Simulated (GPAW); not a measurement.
Entries from a set of simulations; values are calculated unless marked as measured. Some values are withheld and marked by numbers in brackets.

```
! title: Screening of a field by 1T-SbSI monolayer
! method: GPAW, PAW setups; slab in vacuum (and 2 further levels or steps)
! program: GPAW 26.7.0
! settings of one run: mode pw, cutoff 400 eV, PBE, k mesh (9, 9), fermi-dirac smearing, smearing width 0.05 eV, nbands 160, dipole on, probe 4.8 Å, vac 7 Å
! cost: 10 runs, 11 min in all on 1 thread of Intel Xeon Platinum 8375C at 2.90GHz (Ice Lake), shared host (the runs of this entry)
! notes: The levels nearest the Fermi level on the mesh lie 1.57 eV apart, so the slab is gapped there: the smearing puts the Fermi level inside the gap, and from either face the ionisation energy is the work function plus 0.83 eV. Both are Kohn-Sham levels on the mesh, and semilocal gaps are too small, so the affinity tends to come out too large and the ionisation energy too small. The relaxation of atoms and cell ran in a fully periodic cell without the dipole layer, so the atoms of this polar layer felt a small spurious field. The layer’s cell and atoms come from the relaxation; spin-orbit coupling and temperature are left out.
! work function, upper and lower face (Fermi level placed in the gap by the smearing): 5.297 and 4.887 eV
! ionisation energy from the upper face (highest filled level on the mesh): 6.13 eV
! electron affinity from the upper face (lowest empty Kohn-Sham level on the mesh): 4.56 eV
! dipole along the normal: -0.0328 e Å
! induced dipole per field: [1]
! out-of-plane polarisability per area, α/(ε0 A): 5.46 Å
CELL_PARAMETERS angstrom
4.08384 0.00000 0.00000
-2.04192 3.53672 0.00000
0.00000 0.00000 17.44610
ATOMIC_POSITIONS crystal
I 0.66667 0.33333 0.40124
Sb 0.00000 0.00000 0.52386
S 0.33333 0.66667 0.59876
```

Q: Give the missing entries.

[1] induced dipole per field (1T-SbSI monolayer): 0.436 e Å per V/Å. The field induces 0.436 e Å per V/Å, a polarisable thickness α/(ε0 A) of 5.46 Å beside 3.45 Å between the outermost nuclei. A perfect conductor would give the distance between its two image planes; a dielectric of thickness t gives t(1 - 1/ε).

[Logs are printed without paths, hosts, clocks, repeated set-up lines and the standing remarks that a program may print on its own settings, such as how far it seeks lower states.]

[Hosts, paths, dates, database ids (printed as entryN), source tags and the programs' standing remarks are cut or masked in the printed files.]
